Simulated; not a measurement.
# Simulated STM of Ag(322), part 3 of 3

Aim: Tersoff-Hamann images and vacuum spectra of Ag(322).

Plane-wave DFT, PBE-D3(BJ), built-in PAW (the session's first sound run).

So far, work function, upper face (eV): step 2 (relaxation) 4.32.

### 3. Images and spectra (continued)

Level of this step: plane-wave DFT, PBE-D3(BJ), built-in PAW; Tersoff-Hamann images.

Band density in the cb plane at fractional x = 0.500, with atoms of Ag within 0.2 Å of it.

Ten steps, logarithmic in the rise over the least value, from '0' (0.00 × 1e-2 Å⁻³) to '9' (3.82 × 1e-2 Å⁻³), each cell a mean:
```
00123566898545555555556655555555443210000000
00123456676545566655579875555555543210000000
00123455665555566655579975555555543211000000
00112455666555555555556655555555554321000000
00112345565555555655555555544555554321000000
00012345565555567986555555544455655421100000
00012344555555568996555555544676665432100000
00011234555555556765555555545799666432100000
00011234555555555555555555544676665431100000
00112234555776555555555555555556654321000000
01123345566997455555555556656655543211000000
11234455566676455555555479866554332110000000
12355665555555555555555578865543221000000000
23466666545555555555555555665543211000000000
23566798644555555556655555555543211000000000
23566677544555555568976555555543211000000000
23456554444555555579986555555554321000000000
12345555544555555556765555556554321000000000
12345555555555655555555555566654321100000000
12345555555556886555665555566655421100000000
11234555555567997555666555566665432100000000
01234555555556775555565554689765432100000000
01223455554445555555555543578765432100000000
01123456676445555555555554445555432110000000
```
Columns run along c (16.0 Å, from fractional 0.24 to 0.86 of the cell), rows up along b (11.9 Å). Atoms in or near the plane, at fractional coordinates: Ag at (0.33, 0.38), Ag at (0.37, 0.97), Ag at (0.40, 0.56), Ag at (0.44, 0.15), Ag at (0.48, 0.73), Ag at (0.52, 0.32), Ag at (0.56, 0.91), Ag at (0.60, 0.49), Ag at (0.63, 0.08), Ag at (0.67, 0.68).

Band density in the cb plane at fractional x = 0.500, with atoms of Ag within 0.2 Å of it.

Ten steps, logarithmic in the rise over the least value, from '0' (0.00 Å⁻³) to '9' (0.11 Å⁻³), each cell a mean:
```
00124566898644555555556655555555543210000000
00123566686545555555579975555555543210000000
00123456665555555555579975555565543210000000
00112455665554555555556655555555543211000000
00012345566555555665555555445555554321000000
00012345566555567986555555444555654321000000
00011244555555568996555555444677665431000000
00011234555555556765555555445799665431000000
00011234555555555555555555545677665421000000
00011234555786555555555555555556654321000000
00122344566997545555555556666555443210000000
01234455566776455555554479866554322100000000
12345665555555555555555579866543221000000000
23456666555555555555555556665543211000000000
23567799754555555556665555555543211000000000
23566687644455555568985555555543211000000000
23456555444455555579986555566554321000000000
12345555544455555556765555566554321000000000
12345555555555655555555545566654321100000000
11234555555556886555555545556665432100000000
01234555555568997555555545567666432100000000
01234555555556775555555544689776532100000000
01234555555445555555555544578766532100000000
01124566776544555555555554456555432110000000
```
Columns run along c (16.0 Å, from fractional 0.24 to 0.86 of the cell), rows up along b (11.9 Å). Atoms in or near the plane, at fractional coordinates: Ag at (0.33, 0.38), Ag at (0.37, 0.97), Ag at (0.40, 0.56), Ag at (0.44, 0.15), Ag at (0.48, 0.73), Ag at (0.52, 0.32), Ag at (0.56, 0.91), Ag at (0.60, 0.49), Ag at (0.63, 0.08), Ag at (0.67, 0.68).

By hand: a state at energy E under a flat barrier decays with κ = 0.512 √(barrier in eV) Å⁻¹. For the window at +0.05 V the mean barrier is 4.36 − (+0.03) = 4.34 eV, so κ = 1.07 Å⁻¹ for states at the zone centre; the fit gives 1.12 Å⁻¹. It is larger, as for states with momentum along the surface, which decay faster.

Over the biases and setpoints the corrugation runs from 1.1 to 2.0 Å.

### 4. The same run with other settings

A run with a changed input: it repeats the earlier run that gave the images with kpoints.mp_grid.grid from [20, 6, 1] to [5, 2, 1]; its output block differs too.

Input file input.yaml:

```yaml
crystal:
  lattice:
    - [2.89206674, 0.0, 0.0]
    - [0.0, 11.92429662, 0.0]
    - [0.0, 0.0, 25.9277363576]
  atoms:
    - { symbol: Ag, position: [0.5, 0.38235294, 0.3278342499] }
    - { symbol: Ag, position: [0.0, 0.17647059, 0.3469637777] }
    - { symbol: Ag, position: [0.5, 0.97058824, 0.3660933055] }
    - { symbol: Ag, position: [0.0, 0.76470588, 0.3852228333] }
    - { symbol: Ag, position: [0.5, 0.55882353, 0.404352361] }
    - { symbol: Ag, position: [0.0, 0.35294118, 0.4234818888] }
    - { symbol: Ag, position: [0.5, 0.1462784562, 0.4428583664] }
    - { symbol: Ag, position: [0.0, 0.9395067042, 0.4615069727] }
    - { symbol: Ag, position: [0.5, 0.7322919264, 0.4803176371] }
    - { symbol: Ag, position: [0.0, 0.5260300443, 0.5001951314] }
    - { symbol: Ag, position: [0.5, 0.3215619734, 0.5185450409] }
    - { symbol: Ag, position: [0.0, 0.1149739759, 0.5369766717] }
    - { symbol: Ag, position: [0.5, 0.90819392, 0.5553972227] }
    - { symbol: Ag, position: [0.0, 0.7001710305, 0.5743137131] }
    - { symbol: Ag, position: [0.5, 0.4933685944, 0.5972853009] }
    - { symbol: Ag, position: [0.0, 0.2891387661, 0.6141910194] }
    - { symbol: Ag, position: [0.5, 0.0849730739, 0.6325192693] }
    - { symbol: Ag, position: [0.0, 0.8811123304, 0.650864502] }
    - { symbol: Ag, position: [0.5, 0.6762513485, 0.6674176809] }
kpoints:
  mp_grid: { grid: [5, 2, 1] }
hamiltonian:
  xc: pbe
  dispersion: d3bj
scf:
  occupations: { method: fermi_dirac, width: 0.05 }
  convergence: { dr2_threshold: 1.0e-09 }
  n_extra_bands: 36
efield:
  axis: 3
  dipole_correction: true
  ramp_position: 0.97
  ramp_width: 0.06
output:
  band_densities: [{ e_range: [-0.4, 0] }, { e_range: [0, 0.4] }]
  write_potential: true
  write_density: true
  volumetric_format: npy
```

On the command line:

```sh
$ dft run input.yaml --threads 4 --pin off --max-ram 12288MiB --backend cpu --events-out ev --progress --plain --runs-dir out
```

Numbers of over 12 decimals in the logs are rounded to 6 here.

What it wrote:

```text
[...]
Crystal: 19 atoms, lattice volume = 894.140 Å³
Basis set: ecut = 420 eV, 17441 PW (Γ)
Bands: 217, of which v1, the nominal top of the filled ones, is band 181 counted from 1 (180 counted from 0)
Symmetry: 2 space group operations
[...]
k-points: 6 of 10
[...]
SCF iter   1: F=—  HF=-144225.302300 eV  |F-HF|=—  |Δ(HF+E_count)|=         —  Δρ=1.27e-3  dr2=8.29e-2  ethr=1.77e-3  p=-0.005 e·Å  D=-1.05e-3 V/Å  ΔV_dip=0.03 eV  dr2_dipole=2.18e-4  V_vac-E_F(+/−)=4.22/4.20 eV  ⟨swp⟩=6.5  Hψ=5060  notcnv=0  defer=103
[...]
SCF iter  13: F=-144225.316697 eV  HF=-144225.316697 eV  |F-HF|=3.49e-10  |Δ(HF+E_count)|=  4.37e-10  Δρ=9.75e-8  dr2=1.25e-10  ethr=1.00e-12  p=-0.003 e·Å  D=-6.47e-4 V/Å  ΔV_dip=0.02 eV  dr2_dipole=3.18e-12  V_vac-E_F(+/−)=4.30/4.29 eV  ⟨swp⟩=14.3  Hψ=5318  notcnv=0
SCF 1 converged in 13 iterations: F = -144225.316697 eV  dr2 = 1.25e-10
[...]
SCF converged after 13 iterations
Free energy (F): -144225.316697 eV
[...]
Internal energy: -144225.214447 eV  (E = F + TS)
E sigma→0 (E₀):  -144225.265572 eV
Entropy (-TS):   -0.102250 eV (-5.382 meV/atom)
Fermi energy:    3.605534 eV
Dipole field:    D = -0.000646 V/Å  (p = -0.003192 e·Å, saw-weighted, corrected)
Work function:   Φ+ = 4.3029 eV   Φ− = 4.2861 eV
[...]
--- Band table (eV; the first three rows and the last of 6) ---
  k-point 0: bands = [... 177 lower, 0.8221, 1.3741, 1.6264, 2.1669, 2.2313, 2.7757, 3.3285, 3.3650, ... 32 higher]
  k-point 1: bands = [... 177 lower, 0.7738, 0.7773, 1.4586, 1.6102, 2.2758, 2.6327, 3.2052, 3.5473, ... 32 higher]
  k-point 2: bands = [... 177 lower, 1.5947, 2.1692, 2.5296, 3.5141, 3.5694, 3.7420, 4.2539, 4.3823, ... 32 higher]
  k-point 5: bands = [... 177 lower, 3.7049, 3.7812, 4.4087, 4.4310, 5.0511, 5.3486, 5.6455, 5.8475, ... 32 higher]
--- Band densities, each state counted as filled ---
  window                                       electrons  max residual (eV)  cut levels
  e_range: [-0.4, 0]                            2.000000             1.6e-6           0
  e_range: [0, 0.4]                             3.400000             9.0e-6           0
```

Elapsed: 60 s, on 4 threads of Intel Xeon Platinum 8375C at 2.90GHz (Ice Lake), shared host; peak memory 3.9 GiB; 3.8 min of CPU time.

| quantity | this run | earlier run | difference |
| --- | --- | --- | --- |
| work function, upper face (eV) | 4.303 | 4.360 | -0.057 |
| dipole along the normal (e·Å) | -0.003192 | -0.003457 | 2.7e-4 |
| decay constant at -0.4 V (Å⁻¹) | 1.108 | 1.122 | -0.014 |
| decay constant at +0.4 V (Å⁻¹) | 1.075 | 1.068 | 0.0063 |

What moves beyond 0.01 in its unit (for the dipole 0.5 % and 5e-5 e·Å): work function, upper face (-0.0573 eV), dipole along the normal (+0.000265 e·Å) and decay constant at -0.4 V (-0.0139 Å⁻¹).

The change shows in the results, which are not taken further.

### 5. Varying the input: basis.ecutwfc = "29.4 Ry"

Another changed input: it repeats the earlier run that gave the images with basis.ecutwfc to 29.4 Ry; its output block differs too.

input.yaml, as its differences from that of step 4:

```diff
@@ -26,3 +26,3 @@
 kpoints:
-  mp_grid: { grid: [5, 2, 1] }
+  mp_grid: { grid: [20, 6, 1] }
 hamiltonian:
@@ -44 +44,3 @@
   volumetric_format: npy
+basis:
+  ecutwfc: "29.4 Ry"
```

What it wrote:

```text
Warning: basis.ecutwfc = 400.007378 eV is below the records' recommended 420 eV, and the density's cutoff is lower with it unless basis.ecutrho_ratio is high enough to keep the records' density cutoff: compare with a run at a higher cutoff
[...]
Crystal: 19 atoms, lattice volume = 894.140 Å³
Basis set: ecut = 400.007378 eV, 16279 PW (Γ)
Bands: 217, of which v1, the nominal top of the filled ones, is band 181 counted from 1 (180 counted from 0)
Symmetry: 2 space group operations
[...]
k-points: 44 of 120 (time reversal used)
[...]
SCF iter   1: F=—  HF=-144225.238669 eV  |F-HF|=—  |Δ(HF+E_count)|=         —  Δρ=9.59e-4  dr2=1.16e-2  ethr=1.77e-3  p=-0.005 e·Å  D=-1.05e-3 V/Å  ΔV_dip=0.03 eV  dr2_dipole=8.61e-5  V_vac-E_F(+/−)=4.30/4.27 eV  ⟨swp⟩=6.8  Hψ=37843  notcnv=0  defer=750
[...]
SCF iter   9: F=-144225.262888 eV  HF=-144225.262888 eV  |F-HF|=1.16e-10  |Δ(HF+E_count)|=    0.00e0  Δρ=2.39e-7  dr2=5.14e-10  ethr=1.00e-12  p=-0.003 e·Å  D=-7.00e-4 V/Å  ΔV_dip=0.02 eV  dr2_dipole=1.52e-13  V_vac-E_F(+/−)=4.36/4.34 eV  ⟨swp⟩=15.3  Hψ=49886  notcnv=0
SCF 1 converged in 9 iterations: F = -144225.262888 eV  dr2 = 5.14e-10
[...]
SCF converged after 9 iterations
Free energy (F): -144225.262888 eV
[...]
Internal energy: -144225.223598 eV  (E = F + TS)
E sigma→0 (E₀):  -144225.243243 eV
Entropy (-TS):   -0.039291 eV (-2.068 meV/atom)
Fermi energy:    3.542435 eV
Dipole field:    D = -0.000700 V/Å  (p = -0.003457 e·Å, saw-weighted, corrected)
Work function:   Φ+ = 4.3602 eV   Φ− = 4.3421 eV
[...]
--- Band table (eV; the first three rows and the last of 44) ---
  k-point 0: bands = [... 177 lower, 0.8119, 1.3825, 1.6228, 2.1709, 2.2493, 2.7923, 3.3213, 3.3600, ... 32 higher]
  k-point 1: bands = [... 177 lower, 0.8184, 1.2184, 1.5191, 1.8511, 2.7159, 2.7737, 2.9784, 3.1698, ... 32 higher]
  k-point 2: bands = [... 177 lower, 0.8193, 0.8842, 1.2310, 2.0175, 2.1721, 2.8084, 3.0239, 3.5383, ... 32 higher]
  k-point 43: bands = [... 177 lower, 4.0108, 4.0190, 4.9405, 5.1181, 5.1881, 5.3109, 5.3434, 5.3654, ... 32 higher]
--- Band densities, each state counted as filled ---
  window                                       electrons  max residual (eV)  cut levels
  e_range: [-0.4, 0]                            2.050000             2.4e-6           0
  e_range: [0, 0.4]                             2.050000             8.2e-6           0
```

Wall time 6.1 min (4 threads); peak memory 8.9 GiB; 24 min of CPU time.

This step gave:

- energy at zero smearing: -144225.2432 eV

| quantity | this run | earlier run | difference |
| --- | --- | --- | --- |
| work function, upper face (eV) | 4.360 | 4.360 | 3.5e-5 |
| dipole along the normal (e·Å) | -0.003457 | -0.003457 | 5.9e-7 |
| decay constant at -0.4 V (Å⁻¹) | 1.122 | 1.122 | 2.8e-5 |
| decay constant at +0.4 V (Å⁻¹) | 1.068 | 1.068 | 4.1e-5 |

Nothing in the table moves by 0.01 in its unit (for the dipole 0.5 % and 5e-5 e·Å).

### 6. What came out

```json
{
  "work function": "4.36 eV",
  "filled states, sample bias -0.05 V, setpoint the mean density at 2.5 Å": "corrugation 1.5 Å, highest over Ag",
  "filled states, sample bias -0.05 V, setpoint the mean density at 4 Å": "corrugation 1.2 Å, highest over Ag",
  "filled states, sample bias -0.4 V, setpoint the mean density at 4 Å": "corrugation 1.3 Å, highest over Ag",
  "filled states, sample bias -1.2 V, setpoint the mean density at 2.5 Å": "corrugation 1.4 Å, highest over Ag",
  "filled states, sample bias -1.2 V, setpoint the mean density at 4 Å": "corrugation 1.1 Å, highest over Ag",
  "empty states, sample bias +0.05 V, setpoint the mean density at 4 Å": "corrugation 2.0 Å, highest 0.9 Å off the nearest upper atom (Ag)",
  "empty states, sample bias +0.4 V, setpoint the mean density at 4 Å": "corrugation 1.4 Å, highest over Ag",
  "empty states, sample bias +1.2 V, setpoint the mean density at 4 Å": "corrugation 1.3 Å, highest over Ag"
}
```

**Reading.** The bright spots lie over Ag in the filled states and over a point to the side of Ag or, by bias and height, over Ag in the empty states, with corrugations from 1.1 to 2.0 Å. Between 3 and 5 Å the density falls as exp(−2κz) with κ from 1.02 to 1.15 Å⁻¹, so the current drops by a factor of 7.7 to 10 per ångström. On this stepped face the corrugation is mostly the profile of the step. Windows of 0.1 eV or less hold few states of the mesh, so their images are sensitive to sampling. The Tersoff-Hamann model takes an s-wave tip and leaves out forces between tip and sample. Images nearer than 3 Å are at the edge of what it can describe. The in-plane cell was held at the value typed in, not relaxed. Spin-orbit coupling is left out, which matters for the bands of elements this heavy.

[Logs are printed without paths, hosts, clocks, repeated set-up lines and the standing remarks that a program may print on its own settings, such as how far it seeks lower states.]

[Hosts, paths, dates, database ids (printed as entryN), source tags and the programs' standing remarks are cut or masked in the printed files.]
